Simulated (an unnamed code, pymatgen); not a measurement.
# What cell gives these lines?

Radiation: Fe Kα (mean) X-rays, λ = 1.93735 Å. One phase. Its formula is TiSi2P3Rh.

Calculated pattern (pymatgen): kinematic powder X-ray diffraction, neutral independent atoms without anomalous dispersion, Lorentz-polarisation factor of an unpolarised beam without monochromator, isotropic B of 0.44 Å² (Rh), 0.46 Å² (Ti), 0.5 Å² (P) and 0.49 Å² (Si). Listed are lines of intensity 0.1 or more between 1° and 35°.

| 2θ (°) | I |
| --- | --- |
| 22.484 | 90.5 |
| 24.414 | 99.6 |
| 25.561 | 100.0 |
| 26.389 | 46.4 |
| 26.546 | 67.8 |
| 30.364 | 5.8 |

Find the lattice, the cell and the symmetry.

A cell with triclinic axes accounts for every line: 1/d² = h²a*² + k²b*² + l²c*² + 2kl b*c* cos α* + 2hl a*c* cos β* + 2hk a*b* cos γ*. Least squares over the listed lines gives a*² = 0.055526, b*² = 0.047647, c*² = 0.040505, 2b*c* cos α* = 0.035999, 2a*c* cos β* = 0.039854 and 2a*b* cos γ* = 0.030081 Å⁻².

| 2θ (°) | 1/d² obs | hkl | 1/d² calc |
| --- | --- | --- | --- |
| 22.484 | 0.04050 | 001 | 0.04050 |
| 24.414 | 0.04765 | 010 | 0.04765 |
| 25.561 | 0.05215 | 0 1 -1 | 0.05215 |
| 26.389 | 0.05553 | 100 | 0.05553 |
| 26.546 | 0.05618 | 1 0 -1 | 0.05618 |
| 30.364 | 0.07309 | 1 -1 0 | 0.07309 |

Cell: a = 4.7268 Å, b = 5.0760 Å, c = 5.8017 Å, α = 109.30°, β = 110.14°, γ = 98.35°; volume 118.0 Å³. Any other cell of this lattice indexes as well.

In the true structure no condition holds for general hkl: the lattice is primitive. The space group sets no further condition on zones or rows. Absences alone leave P1 and P-1; intensities must choose among them.

In the model, 1 formula unit of TiSi2P3Rh fills the cell, 16.9 Å³ a site, density 4.22 g/cm³.

Structure used (TiSi2P3Rh, P1 (no. 1)):

```
site  atom       x       y       z
  1a    Rh  0.0436  0.0115  0.5107
  1a    Ti  0.7483  0.1789  0.7933
  1a     P  0.1248  0.6719  0.1109
  1a     P  0.2946  0.8770  0.8676
  1a     P  0.7745  0.2061  0.2212
  1a    Si  0.5869  0.6066  0.3475
  1a    Si  0.4189  0.4820  0.6465
```

A made-up structure: cell and coordinates come from a PBE relaxation of a made-up starting structure.

Run times and hardware (TiSi2P3Rh), all on 4 threads of Arm Neoverse V1, shared host:

| program | run | level | atoms | k-mesh | cutoff | wall time |
| --- | --- | --- | --- | --- | --- | --- |
| pymatgen | X-ray powder pattern | – | – | – | – | 1.6 s |
| unnamed code | cell relaxation | PBE | 7 | 6×6×6 | 420 eV | 2.8 min |

[Logs are printed without paths, hosts, clocks, repeated set-up lines and the standing remarks that a program may print on its own settings, such as how far it seeks lower states.]

[A formula made up here can match a known compound.]
